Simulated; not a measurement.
# 3-layer In2S2 (AB) in a perpendicular field, part 3 of 3

What dipole does a perpendicular field induce in the 3-layer In2S2 (AB), and does the gap follow? A positive field points along +c.

Plane-wave DFT, PBE-D3(BJ), built-in PAW.

So far, gap along the path (eV): step 3 (atoms held, field 0, start network) 1.14; step 4 (field 0.1 V/Å) 1.11; step 5 (field -0.1 V/Å) 1.11; step 6 (field 0.2 V/Å) 1.02.

### 7. Atoms held, field 0.3 V/Å

The input, input.yaml:

```yaml
crystal:
  lattice:
    - [3.8792001181, 0.0, 0.0]
    - [-1.939600059, 3.3594858486, 0.0]
    - [0.0, 0.0, 39.2710954052]
  atoms:
    - { symbol: S, position: [0.3333333333, 0.6666666667, 0.2291761894] }
    - { symbol: In, position: [0.0, 0.0, 0.2595023554] }
    - { symbol: In, position: [0.0, 0.0, 0.3307479769] }
    - { symbol: S, position: [0.3333333333, 0.6666666667, 0.3608878423] }
    - { symbol: S, position: [0.6666666667, 0.3333333333, 0.4342598255] }
    - { symbol: In, position: [0.3333333333, 0.6666666667, 0.4643945431] }
    - { symbol: In, position: [0.3333333333, 0.6666666667, 0.5356054569] }
    - { symbol: S, position: [0.6666666667, 0.3333333333, 0.5657401745] }
    - { symbol: S, position: [0.3333333333, 0.6666666667, 0.6391121577] }
    - { symbol: In, position: [0.0, 0.0, 0.6692520231] }
    - { symbol: In, position: [0.0, 0.0, 0.7404976446] }
    - { symbol: S, position: [0.3333333333, 0.6666666667, 0.7708238106] }
kpoints:
  mp_grid: { grid: [12, 12, 1] }
  band_path:
    path: [[0, 0, 0], [0.5, 0, 0], [0.33333333, 0.33333333, 0], [0, 0, 0]]
    npoints: 16
hamiltonian:
  xc: pbe
  dispersion: d3bj
scf:
  occupations: { method: fermi_dirac, width: 0.02585 }
  convergence: { dr2_threshold: 1.0e-10 }
efield:
  axis: 3
  dipole_correction: true
  ramp_position: 0.9663
  ramp_width: 0.0673
  amplitude: 0.3
output:
  write_potential: true
  write_density: true
  volumetric_format: npy
```

Command:

```
dft run input.yaml --threads 4 --pin off --max-ram 8192MiB --backend cpu --events-out ev --progress --plain --runs-dir out
```

Numbers of over 12 decimals in the logs are rounded to 6 here.

Log:

```text
[...]
Crystal: 12 atoms, lattice volume = 511.786 Å³
Basis set: ecut = 420 eV, 10091 PW (Γ)
Bands: 69, of which v1, the nominal top of the filled ones, is band 57 counted from 1 (56 counted from 0)
Symmetry: 6 space group operations
k-points: 19 of 144 (time reversal used)
[...]
k-point 0: bands = [... 53 lower, 0.8012, 0.8012, 1.0131, 1.6152, 2.5515, 3.1032, 3.5720, 4.0141, ... 8 higher]
  k-point 1: bands = [... 53 lower, 0.6322, 0.7278, 1.1390, 1.6528, 2.8779, 3.3795, 3.7888, 4.3387, ... 8 higher]
  k-point 2: bands = [... 53 lower, 0.5386, 0.7170, 1.1888, 1.6079, 3.4191, 3.8346, 4.1798, 4.6768, ... 8 higher]
  k-point 18: bands = [... 53 lower, -0.1619, -0.0059, 0.3822, 0.5313, 3.4819, 3.7423, 4.1715, 4.2899, ... 8 higher]
[key lines of the parts left out:]
SCF converged after 17 iterations
Free energy (F): -39008.861980 eV
Fermi energy:    2.132482 eV
Dipole field:    D = 0.157401 V/Å  (p = 0.445178 e·Å, saw-weighted, corrected)
```

The job ended after 90 s (4 threads of Intel Xeon at 2.50GHz (Skylake/Cascade Lake), shared host; peak memory 1.7 GiB).

The dipole is 0.445 e·Å, and the gap 0.897 eV.

### 8. Response, atoms held

This step: plane-wave DFT, PBE-D3(BJ), built-in PAW; response to a field along the normal, atoms held.

The dipoles give the slope, and the difference of two potentials shows where the field is screened.

Numbers from this step:

| Quantity | Value |
| --- | --- |
| equivalent conductor thickness p/(ε₀AE) | 20.58 Å |
| distance between the outer atoms | 21.27 Å |

Dipole of the cell against applied field:

| applied field (V/Å) | dipole of the cell (e·Å) |
| --- | --- |
| -0.100 | -0.148 |
| 0.000 | 1.0e-6 |
| 0.100 | 0.148 |
| 0.200 | 0.297 |
| 0.300 | 0.445 |

Local field over the applied field, running mean. From the potentials at -0.1 and 0.1 V/Å; running mean over 2.8 Å. The local field over applied field by z:

```csv
z (Å),local field over applied field
5,0.996
6,0.968
7,0.816
8,0.512
9,0.213
10,0.0862
11,0.0807
12,0.0868
13,0.0747
14,0.142
15,0.262
16,0.275
17,0.168
18,0.0797
19,0.0740
20,0.0830
21,0.0708
22,0.135
23,0.258
24,0.277
25,0.175
26,0.0843
27,0.0769
28,0.0903
29,0.0762
30,0.159
31,0.423
32,0.741
33,0.946
34,0.993
```

The induced electron density oscillates, so the rows of the table below give means over windows of 1 Å about each position, cut where the curve ends. Its maxima inside the range that stand out by 2 % of the span (Å: e/Å³ per V/Å): 8.1: 0.00356, 11.1: 8.6e-4, 12.9: 9.9e-4, 16.3: 0.00227, 19.2: 8.1e-4, 20.9: 9.7e-4, 24.3: 0.00225, 27.2: 8.4e-4, 29.1: 0.00108. Its minima: 10.2: -0.00108, 12.1: -8.4e-4, 15.0: -0.00225, 18.3: -9.7e-4, 20.1: -8.1e-4, 23.0: -0.00227, 26.3: -9.9e-4, 28.2: -8.6e-4, 31.1: -0.00356.

Electrons, planar mean, per unit field. Induced electron density against z; means over each step:

z (Å), induced electron density (e/Å³ per V/Å) and a bar from the least value:
```
        5    0.00001 ###############
        6    0.00014 ###############
        7    0.00103 ####################
        8    0.00304 ##############################
        9    0.00110 ####################
       10   -0.00048 ############
       11    0.00040 #################
       12   -0.00043 ############
       13    0.00056 #################
       14   -0.00064 ###########
       15   -0.00173 ######
       16    0.00136 #####################
       17    0.00095 ###################
       18   -0.00037 #############
       19    0.00032 ################
       20   -0.00041 ############
       21    0.00055 #################
       22   -0.00059 ###########
       23   -0.00176 #####
       24    0.00123 #####################
       25    0.00103 ####################
       26   -0.00034 #############
       27    0.00027 ################
       28   -0.00044 ############
       29    0.00062 ##################
       30   -0.00067 ###########
       31   -0.00284 
       32   -0.00160 ######
       33   -0.00025 #############
       34   -0.00003 ##############
```

The smaller of the gaps on the path and on the k-mesh, counted as 0 under 0.03 eV. Table of gap by applied field:

| applied field (V/Å) | gap (eV) |
| --- | --- |
| -0.100 | 1.11 |
| 0.000 | 1.14 |
| 0.100 | 1.11 |
| 0.200 | 1.02 |
| 0.300 | 0.897 |

By hand: between -0.1 and 0.1 V/Å the dipole changes by 0.2964 e·Å, a slope of 1.482 e·Å²/V. A perfect conductor of thickness t has p = ε₀AEt, so t = 180.95 × 1.482 / 13.032 = 20.58 Å (e/ε₀ = 180.95 V·Å, A in Å²).

The induced dipole is that of a conductor 20.58 Å thick.

### 9. Outcome

```yaml
gap_without_field: 1.14 eV
ionisation_energy_upper_face: 5.95 eV
electron_affinity_upper_face: 4.81 eV
equivalent_conductor_thickness_atoms_held: 20.6 Å
```

The induced dipole equals that of a perfect conductor 20.58 Å thick, while the outer atoms lie 21.27 Å apart; an out-of-plane ε follows only once a thickness t is chosen, by 1 − 1/ε = 20.58 Å / t. The gap goes from 1.14 eV to 0.90 eV at 0.3 V/Å. Semilocal functionals give gaps that are too small, and excitons are not included. Spin-orbit coupling is left out, which matters for the bands of elements this heavy.

[Logs are printed without paths, hosts, clocks, repeated set-up lines and the standing remarks that a program may print on its own settings, such as how far it seeks lower states.]

[Hosts, paths, dates, database ids (printed as entryN), source tags and the programs' standing remarks are cut or masked in the printed files.]

[Maps of the electrostatic potential energy from the program leave out the sawtooth potential of an applied field or a dipole correction, so their vacuum need not be flat; planar profiles and work functions include it.]
